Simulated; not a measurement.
# The AlCl3 monolayer between two gates

How does the AlCl3 monolayer take up charge from its gate?

Method: plane-wave DFT, PBE-D3(BJ), built-in PAW.

### Step 1. Set-up

The cell holds 8 atoms: 6 Cl and 2 Al. Cell: a = 5.563 Å, b = 5.563 Å, c = 36.037 Å, α = 90.0°, β = 90.0°, γ = 120.0°. Vacuum lies along c.

### Step 2. Relaxing the slab

The starting cell is a guess, so the in-plane lattice and the atoms are relaxed first, with the slab cut off from its images along the normal.

input.yaml reads:

```yaml
crystal:
  lattice:
    - [5.56325, 0.0, 0.0]
    - [-2.781625, 4.8179158276, 0.0]
    - [0.0, 0.0, 36.0368419994]
  atoms:
    - { symbol: Cl, position: [0.64, 0.0, 0.4648021045] }
    - { symbol: Cl, position: [0.0, 0.64, 0.4648021045] }
    - { symbol: Cl, position: [0.36, 0.36, 0.4648021045] }
    - { symbol: Al, position: [0.3333333333, 0.6666666667, 0.5] }
    - { symbol: Al, position: [0.6666666667, 0.3333333333, 0.5] }
    - { symbol: Cl, position: [0.36, 0.0, 0.5351978955] }
    - { symbol: Cl, position: [0.0, 0.36, 0.5351978955] }
    - { symbol: Cl, position: [0.64, 0.64, 0.5351978955] }
  periodic: [true, true, false]
kpoints:
  mp_grid: { grid: [6, 6, 1] }
hamiltonian:
  xc: pbe
  dispersion: d3bj
scf:
  occupations: { method: fermi_dirac, width: 0.05 }
  convergence: { dr2_threshold: 1.0e-09 }
relax:
  f_tol: 0.004
  max_steps: 90
  cell: {}
output:
  write_potential: true
  write_density: true
  volumetric_format: npy
```

Started as:

```console
> dft run input.yaml --threads 4 --pin off --max-ram 6144MiB --backend cpu --events-out ev --progress --plain --runs-dir out
```

Numbers of over 12 decimals in the logs are rounded to 6 here.

The program printed:

```text
Warning: relax.cell: scf.convergence.dr2_threshold = 1e-9 eV is looser than the 5.08995194429e-10 eV advised for a relaxation that steers and ends on the stress (1e-10 eV for each atom of the cell: 8, times the square of relax.cell.stress_2d_tol = 0.05 N/m over 12.5 Å (the atoms' height at the walk's start and 5 Å past either face), 3.988e-2 GPa, over a crystal's default 0.05). What an SCF threshold leaves in a stress goes as its square root, and in the free energy as the threshold itself, and one threshold admits the most on a small cell: [figures from the program's tests cut] Set scf.convergence.dr2_threshold to 5.08995194429e-10 eV or tighter. [rest of the remark cut]
Engine: dft, x86_64-unknown-linux-gnu
Pseudopotentials: kind: paw
Pseudopotential: Cl, paw, valence charge 7, recommended cutoff 420 eV (normal), Cl.paw
Pseudopotential: Al, paw, valence charge 3, recommended cutoff 420 eV (normal), Al.paw
Functional definition: PBE
  parameter kappa = 0.804
  parameter beta = 0.066725
  exchange = pbe_x(kappa = kappa, mu = beta*pi^2/3)
  correlation = pbe_c(beta = beta)
Crystal: 8 atoms, lattice volume = 965.905 Å³
Basis set: ecut = 420 eV, 18901 PW (Γ), exchange–correlation on 80×80×486 points (8 copies of the dense FFT grid, shifted against one another)
Bands: 32, of which v1, the nominal top of the filled ones, is band 24 counted from 1 (23 counted from 0)
Symmetry: 12 space group operations
Space group: P-31m (ITA 162), of the structure as read, at distance tolerance 9.9e-5 Å
k-points: 7 of 36
Non-local potential: Cl, projectors of the file, l = 0: 2, l = 1: 2, l = 2: 2
Non-local potential: Al, projectors of the file, l = 0: 2, l = 1: 2, l = 2: 1
PAW form: soft (Blöchl's): semilocal exchange-correlation on the pseudo side does not see the compensation charge
PAW one-centre angular grid: Cl, 110 points (default); XC on 64 Gauss nodes
PAW one-centre angular grid: Al, 110 points (default); XC on 64 Gauss nodes
Initial density: superposition of atomic densities (neutral atoms: chi_scale 0, normalization atom), corrected by the library's trained network
Initial wavefunctions: pseudopotential atomic-orbital guess
Functional: x = pbe(κ = 0.804, μ = 0.219515), c = pbe(β = 0.066725)
SCF iter   1: F=—  HF=-7563.962724 eV  |F-HF|=—  |Δ(HF+E_count)|=         —  Δρ=5.71e-4  dr2=1.90e-3  ethr=1.77e-3  ⟨swp⟩=18.0  Hψ=2089  notcnv=0  defer=2
preconditioner: auto → Resta (q_TF=auto, 1.654 Å⁻¹)  ε∞=1.4  [insulator: Δε(μ)=6.161 eV  Ē_g=12.989 eV  σ=0.050 eV  W_gap=1.00  n_scr=84 (ndim 8)  ℏωp=8.3 eV  f_vac=0.814  D(μ)=0.00/eV (n_scr^D=0)  ε∞_Penn≈1.4  vacuum switching on, ρ_ref=1.2e-2 e/Å³]
SCF iter   2: F=—  HF=-7563.957353 eV  |F-HF|=—  |Δ(HF+E_count)|=   5.37e-3  Δρ=2.82e-4  dr2=4.29e-4  ethr=3.96e-6  ⟨swp⟩=3.9  Hψ=721  notcnv=0  defer=12
SCF iter   3: F=—  HF=-7563.957514 eV  |F-HF|=—  |Δ(HF+E_count)|=   1.61e-4  Δρ=6.15e-5  dr2=7.18e-5  ethr=8.93e-7  ⟨swp⟩=2.4  Hψ=466  notcnv=0  defer=12
SCF iter   4: F=—  HF=-7563.957487 eV  |F-HF|=—  |Δ(HF+E_count)|=   2.72e-5  Δρ=2.59e-5  dr2=7.18e-6  ethr=1.50e-7  ⟨swp⟩=2.7  Hψ=428  notcnv=0  defer=12
SCF iter   5: F=—  HF=-7563.957512 eV  |F-HF|=—  |Δ(HF+E_count)|=   2.44e-5  Δρ=9.75e-6  dr2=6.45e-7  ethr=1.50e-8  ⟨swp⟩=2.4  Hψ=384  notcnv=0  defer=12
SCF iter   6: F=—  HF=-7563.957738 eV  |F-HF|=—  |Δ(HF+E_count)|=   2.26e-4  Δρ=1.75e-6  dr2=2.92e-8  ethr=1.34e-9  ⟨swp⟩=3.1  Hψ=496  notcnv=0  defer=20
SCF iter   7: F=—  HF=-7563.957738 eV  |F-HF|=—  |Δ(HF+E_count)|=   1.70e-8  Δρ=3.54e-7  dr2=1.40e-9  ethr=6.09e-11  ⟨swp⟩=3.3  Hψ=501  notcnv=0  defer=20
SCF iter   8: F=-7563.957738 eV  HF=-7563.957738 eV  |F-HF|=1.37e-9  |Δ(HF+E_count)|=   9.16e-9  Δρ=7.30e-8  dr2=4.82e-11  ethr=2.08e-12  ⟨swp⟩=10.3  Hψ=1695  notcnv=0
SCF 1 converged in 8 iterations: F = -7563.957738 eV  dr2 = 4.82e-11
  greatest PAW one-centre occupation: 0.913 electrons in one spin orbital (limit 2), on the Cl atom at site 7 (counted from 0), in its partial waves of l = 0
relax step   1: F+E_penalty+E_count = -7563.95773762 eV  Δ(F+E_penalty+E_count) = +0.000e0 eV  max|allowed force component| = 1.747e0 eV/Å  Δτ_max = 0.0000 Å  P = +9.986 N/m  Ω = 965.905 Å³  fix = [c, alpha, beta]  reactions: c +0.000 N/m  (8 SCF iters, accepted)
Crystal: 8 atoms, lattice volume = 1030.693 Å³
Basis set: ecut = 420 eV, 20269 PW (Γ), exchange–correlation on 80×80×486 points (8 copies of the dense FFT grid, shifted against one another)
Initial density: handed on by an earlier stage of this run
Initial wavefunctions: those handed on with the density
iter 1 solved again at ethr=4.92e-4 eV; its pass at ethr=3.10e-3 eV (dr2=2.36e-1 eV) is discarded
SCF iter   1: F=—  HF=-7565.183583 eV  |F-HF|=—  |Δ(HF+E_count)|=         —  Δρ=2.96e-3  dr2=2.30e-1  ethr=4.92e-4  ⟨swp⟩=2.4  Hψ=1723  notcnv=0
preconditioner: auto → Resta (q_TF=auto, 1.636 Å⁻¹)  ε∞=1.4  [insulator: Δε(μ)=5.892 eV  Ē_g=12.531 eV  σ=0.050 eV  W_gap=1.00  n_scr=84 (ndim 8)  ℏωp=8.0 eV  f_vac=0.815  D(μ)=0.00/eV (n_scr^D=0)  ε∞_Penn≈1.4  vacuum switching on, ρ_ref=1.1e-2 e/Å³]
SCF iter   2: F=—  HF=-7565.116570 eV  |F-HF|=—  |Δ(HF+E_count)|=   6.70e-2  Δρ=1.11e-3  dr2=1.93e-2  ethr=4.80e-4  ⟨swp⟩=4.3  Hψ=589  notcnv=0  defer=5
SCF iter   3: F=—  HF=-7565.111417 eV  |F-HF|=—  |Δ(HF+E_count)|=   5.15e-3  Δρ=4.69e-4  dr2=1.64e-3  ethr=4.01e-5  ⟨swp⟩=2.3  Hψ=430  notcnv=0  defer=8
SCF iter   4: F=—  HF=-7565.111237 eV  |F-HF|=—  |Δ(HF+E_count)|=   1.80e-4  Δρ=1.34e-4  dr2=1.66e-4  ethr=3.41e-6  ⟨swp⟩=3.3  Hψ=510  notcnv=0  defer=8
SCF iter   5: F=—  HF=-7565.111257 eV  |F-HF|=—  |Δ(HF+E_count)|=   2.03e-5  Δρ=2.87e-5  dr2=6.52e-6  ethr=3.45e-7  ⟨swp⟩=2.6  Hψ=412  notcnv=0  defer=8
SCF iter   6: F=—  HF=-7565.111176 eV  |F-HF|=—  |Δ(HF+E_count)|=   8.07e-5  Δρ=6.63e-6  dr2=2.58e-7  ethr=1.36e-8  ⟨swp⟩=2.4  Hψ=418  notcnv=0  defer=8
SCF iter   7: F=—  HF=-7565.111408 eV  |F-HF|=—  |Δ(HF+E_count)|=   2.32e-4  Δρ=1.06e-6  dr2=1.02e-8  ethr=5.38e-10  ⟨swp⟩=3.4  Hψ=528  notcnv=0  defer=8
SCF iter   8: F=-7565.111408 eV  HF=-7565.111408 eV  |F-HF|=2.66e-10  |Δ(HF+E_count)|=   1.18e-8  Δρ=1.73e-7  dr2=2.97e-10  ethr=2.08e-12  ⟨swp⟩=11.0  Hψ=1829  notcnv=0
SCF 2 converged in 8 iterations: F = -7565.111408 eV  dr2 = 2.97e-10
  greatest PAW one-centre occupation: 0.911 electrons in one spin orbital (limit 2), on the Cl atom at site 5 (counted from 0), in its partial waves of l = 0
[...]
SCF iter   6: F=—  HF=-7565.340427 eV  |F-HF|=—  |Δ(HF+E_count)|=   2.37e-4  Δρ=2.71e-6  dr2=7.07e-8  ethr=4.22e-9  ⟨swp⟩=2.3  Hψ=380  notcnv=0  defer=6
SCF iter   7: F=—  HF=-7565.340427 eV  |F-HF|=—  |Δ(HF+E_count)|=   6.58e-8  Δρ=5.84e-7  dr2=2.33e-9  ethr=1.47e-10  ⟨swp⟩=3.0  Hψ=467  notcnv=0  defer=6
SCF iter   8: F=-7565.340427 eV  HF=-7565.340427 eV  |F-HF|=2.84e-10  |Δ(HF+E_count)|=   5.34e-9  Δρ=7.90e-8  dr2=6.74e-11  ethr=2.08e-12  ⟨swp⟩=9.9  Hψ=1647  notcnv=0
SCF 3 converged in 8 iterations: F = -7565.340427 eV  dr2 = 6.74e-11
  greatest PAW one-centre occupation: 0.910 electrons in one spin orbital (limit 2), on the Cl atom at site 7 (counted from 0), in its partial waves of l = 0
relax step   3: F+E_penalty+E_count = -7565.34042749 eV  Δ(F+E_penalty+E_count) = -2.290e-1 eV  max|allowed force component| = 1.683e-1 eV/Å  Δτ_max = 0.0150 Å  P = +0.753 N/m  Ω = 1087.214 Å³  energy of the carried Pulay correction = -1.619e-3 eV  fix = [c, alpha, beta]  reactions: c +0.000 N/m  (8 SCF iters, accepted)
[...]
relax step   4: F+E_penalty+E_count = -7565.35175142 eV  Δ(F+E_penalty+E_count) = -1.132e-2 eV  max|allowed force component| = 7.335e-2 eV/Å  Δτ_max = 0.0299 Å  P = +0.024 N/m  Ω = 1103.386 Å³  energy of the carried Pulay correction = -1.820e-3 eV  fix = [c, alpha, beta]  reactions: c +0.000 N/m  (7 SCF iters, accepted)
[...]
relax step   5: F+E_penalty+E_count = -7565.35504801 eV  Δ(F+E_penalty+E_count) = -3.297e-3 eV  max|allowed force component| = 3.533e-3 eV/Å  Δτ_max = 0.0166 Å  P = -0.043 N/m  Ω = 1105.138 Å³  energy of the carried Pulay correction = -1.842e-3 eV  fix = [c, alpha, beta]  reactions: c -0.000 N/m  (6 SCF iters, accepted)
Initial wavefunctions: pseudopotential atomic-orbital guess (no wavefunctions were taken with the density)
iter 1 solved again at ethr=8.02e-7 eV; its pass at ethr=3.10e-3 eV (dr2=3.85e-4 eV) is discarded
SCF iter   1: F=—  HF=-7565.359293 eV  |F-HF|=—  |Δ(HF+E_count)|=         —  Δρ=5.22e-5  dr2=3.38e-6  ethr=8.02e-7  ⟨swp⟩=6.3  Hψ=2837  notcnv=0
preconditioner: auto → Resta (q_TF=auto, 1.618 Å⁻¹)  ε∞=1.4  [insulator: Δε(μ)=5.525 eV  Ē_g=12.246 eV  σ=0.050 eV  W_gap=1.00  n_scr=96 (ndim 8)  ℏωp=7.7 eV  f_vac=0.814  D(μ)=0.00/eV (n_scr^D=0)  ε∞_Penn≈1.4  vacuum switching on, ρ_ref=1.1e-2 e/Å³]
SCF iter   2: F=—  HF=-7565.359791 eV  |F-HF|=—  |Δ(HF+E_count)|=   4.98e-4  Δρ=2.63e-5  dr2=7.77e-7  ethr=7.03e-9  ⟨swp⟩=3.1  Hψ=515  notcnv=0
SCF iter   3: F=—  HF=-7565.359969 eV  |F-HF|=—  |Δ(HF+E_count)|=   1.78e-4  Δρ=3.60e-6  dr2=1.29e-7  ethr=1.62e-9  ⟨swp⟩=2.3  Hψ=464  notcnv=0  defer=1
SCF iter   4: F=—  HF=-7565.359975 eV  |F-HF|=—  |Δ(HF+E_count)|=   5.39e-6  Δρ=7.46e-7  dr2=3.56e-9  ethr=2.69e-10  ⟨swp⟩=3.1  Hψ=447  notcnv=0  defer=1
iter 5 met the thresholds in force, and the SCF goes on: an eigenvalue changes by 1.44 meV, over its tolerance of 1.01 meV (output.eigenvalues, Limitations)
SCF iter   5: F=-7565.359975 eV  HF=-7565.359975 eV  |F-HF|=1.27e-8  |Δ(HF+E_count)|=   2.47e-7  Δρ=1.31e-7  dr2=8.43e-11  ethr=2.08e-12  ⟨swp⟩=23.7  Hψ=2228  notcnv=0
iter 6 met the thresholds in force, and the SCF goes on: an eigenvalue changes by 1.01 meV, over its tolerance of 1.00 meV (output.eigenvalues, Limitations)
SCF iter   6: F=-7565.359975 eV  HF=-7565.359975 eV  |F-HF|=5.03e-9  |Δ(HF+E_count)|=   7.61e-9  Δρ=2.93e-8  dr2=7.76e-12  ethr=1.00e-12  ⟨swp⟩=6.3  Hψ=1338  notcnv=0
Mixer restart at iter 6: flushing history
SCF iter   7: F=-7565.359975 eV  HF=-7565.359975 eV  |F-HF|=8.19e-12  |Δ(HF+E_count)|=   5.10e-9  Δρ=2.13e-8  dr2=9.89e-12  ethr=1.00e-12  ⟨swp⟩=7.0  Hψ=1281  notcnv=0
SCF 6 converged in 7 iterations: F = -7565.359975 eV  dr2 = 9.89e-12
relax step   6: F+E_penalty+E_count = -7565.35997509 eV  Δ(F+E_penalty+E_count) = -4.927e-3 eV  max|allowed force component| = 3.771e-3 eV/Å  Δτ_max = 0.0000 Å  P = -0.013 N/m  Ω = 1105.138 Å³  fix = [c, alpha, beta]  reactions: c -0.000 N/m  stress off target by 1.27e-2 N/m on what of the cell is left free  SCF on the basis re-selected at this cell (its energy is not comparable with the rows above)  (7 SCF iters)
basis re-selected at this cell: Δ(F+E_penalty+E_count) = -4.927e-3 eV, ΔP = +0.030 N/m vs the last step (what re-selecting the basis moved, of the pressure what is left beyond the Pulay correction that the steps carried, after the strain that the cell walked since its last selection, with what the two solves' SCF thresholds leave and, on support functions, any second-order correction that the steps lacked; it is no m [...]
SCF converged after 7 iterations
an eigenvalue changed by more than its tolerance at an iteration that met the thresholds in force, so the SCF went on 2 times, its first undamped step at iteration 6: the last check found none over its tolerance
Free energy (F): -7565.359975 eV
Harris-Foulkes:  -7565.359975 eV  (|F-HF|=8.19e-12)
Internal energy: -7565.359975 eV  (E = F + TS)
E sigma→0 (E₀):  -7565.359975 eV
Fermi energy:    -5.128461 eV
--- Per-component energies (eV) ---
  E_band       = -605.436560
  E_kinetic    = 1018.832302
  E_local      = -52092.108350  (includes V_loc(G=0)·N_el)
  E_nonlocal   = 188.597474
  E_hartree    = 25529.668391
  E_xc         = -723.990494
  E_vxc        = -792.661192  (∫ρ·V_xc dr)
  E_paw        = -4889.419917  (= ΣΔE_a)
  E_vpaw       = 12.565854  (= ΣTr[D̂ρ^β])
  E_aug_tail   = 0.000539  (compensation charges beyond the density's cutoff)
  E_ewald      = 23404.314125
  E_disp       = -1.254045  (pairwise vdW)
  E_smearing   = -0.000000  (= −TS)
  E_closure    = 0.000000  (closes the sum)
  Σ components = -7565.359975   (vs F -7565.359975, Δ=0.00e0)
--- Forces (eV/Å), atoms counted from 1 ---
  atom   1  Cl    -0.00377088     0.00000000    -0.00294868
  atom   2  Cl     0.00188544    -0.00326568    -0.00294868
  atom   3  Cl     0.00188544     0.00326568    -0.00294868
  atom   4  Al     0.00000000    -0.00000000    -0.00000000
  atom   5  Al     0.00000000     0.00000000     0.00000000
  atom   6  Cl     0.00377088     0.00000000     0.00294868
  atom   7  Cl    -0.00188544     0.00326568     0.00294868
  atom   8  Cl    -0.00188544    -0.00326568     0.00294868
  max |Σ_I F_I| component: 3.04e-18 eV/Å
--- 2D stress c σ (N/m, compression-positive) ---
       -0.012714      -0.000000      -0.000000
       -0.000000      -0.012714       0.000000
       -0.000000       0.000000      -0.000000
  P = ½ c Tr σ = -0.0127 N/m
--- Band table (eV; the first three rows and the last of 7) ---
  k-point 0: bands = [... 20 lower, -8.0540, -8.0540, -7.9577, -7.9577, -2.3235, -2.2350, -0.6894 (-0.6894°), -0.2641 (-0.2653°), ... 4 higher]
  k-point 1: bands = [... 20 lower, -8.3643, -8.1529, -8.0388, -7.9576, -2.2714, -2.0349, -0.4192 (-0.4192°), -0.3296 (-0.3297°), ... 4 higher]
  k-point 2: bands = [... 20 lower, -8.3751, -8.1690, -8.1029, -8.0223, -2.2810, -1.8205, -0.2224 (-0.2224°), -0.0650 (-0.0651°), ... 4 higher]
  k-point 6: bands = [... 20 lower, -8.4765, -8.1938, -7.9973, -7.9973, -2.2278, -2.2278, -0.2720, -0.2720, ... 4 higher]
  ° read free of the cell's end (the report's vacuum.weakly_bound_levels)
--- Relaxed structure (5 steps of the walk, 5 accepted, 1 SCFs on fresh bases) ---
  F+E_penalty+E_count = -7565.35997509 eV   max|allowed force component| = 3.771e-3 eV/Å   (the final SCF, on the basis selected at the relaxed cell)
  cell:  # Å, volume = 1105.1380 Å³
    - [5.950721, 0, 0]
    - [-2.975360, 5.153475, 0]
    - [0, 0, 36.0368419994]
  atoms:
    - { symbol: Cl, position: [0.642063, 1.125177578107605e-19, 0.462963] }
    - { symbol: Cl, position: [5.551115123125783e-17, 0.642063, 0.462963] }
    - { symbol: Cl, position: [0.357937, 0.357937, 0.462963] }
    - { symbol: Al, position: [0.333333, 0.666667, 0.5] }
    - { symbol: Al, position: [0.666667, 0.333333, 0.5] }
    - { symbol: Cl, position: [0.357937, 1.1251775781076622e-19, 0.537037] }
    - { symbol: Cl, position: [0, 0.357937, 0.537037] }
    - { symbol: Cl, position: [0.642063, 0.642063, 0.537037] }
```

Wall time 19 s (4 threads of Intel Xeon 6975P-C (Granite Rapids), shared host); peak memory 1.6 GiB; 74 s of CPU time.

The steps of the relaxation:

| step | energy less that of the first step (eV) | largest force component (eV/Å) | volume (Å³) |
| --- | --- | --- | --- |
| 1 | 0.0000 | 1.7466 | 965.91 |
| 2 | -1.1537 | 0.5832 | 1030.69 |
| 3 | -1.3827 | 0.1683 | 1087.21 |
| 4 | -1.3940 | 0.0733 | 1103.39 |
| 5 | -1.3973 | 0.0035 | 1105.14 |
| 6* | -1.4022 | 0.0038 | 1105.14 |

Relaxation steps marked * repeat the geometry before them on a plane-wave basis chosen anew for their cell, so energy and pressure can jump there.

The run keeps the 12 symmetry operations that it works with, so distortions that break them were not tested.

| cell as run | before | after | change |
| --- | --- | --- | --- |
| a (Å) | 5.563 | 5.951 | +7.0 % |
| b (Å) | 5.563 | 5.951 | +7.0 % |

The atoms that moved most (Å, along periodic axes as changes of fractional coordinates times the final cell, across vacuum about the mean position):

| atom | dx | dy | dz | length |
| --- | --- | --- | --- | --- |
| Cl8 | 0.006 | 0.011 | 0.066 | 0.067 |
| Cl2 | -0.006 | 0.011 | -0.066 | 0.067 |
| Cl3 | -0.006 | -0.011 | -0.066 | 0.067 |
| Cl1 | 0.012 | 0.000 | -0.066 | 0.067 |
| Cl7 | 0.006 | -0.011 | 0.066 | 0.067 |
| Cl6 | -0.012 | 0.000 | 0.066 | 0.067 |

Numbers from this step:

| Item | Value |
| --- | --- |
| gap on the k-mesh | 5.525 eV |

The lattice constant a goes from 5.563 to 5.951 Å.

(Continued in part 2 of 3.)

[Logs are printed without paths, hosts, clocks, repeated set-up lines and the standing remarks that a program may print on its own settings, such as how far it seeks lower states.]

[Hosts, paths, dates, database ids (printed as entryN), source tags and the programs' standing remarks are cut or masked in the printed files.]

[Maps of the electrostatic potential energy from the program leave out the sawtooth potential of an applied field or a dipole correction, so their vacuum need not be flat; planar profiles and work functions include it.]
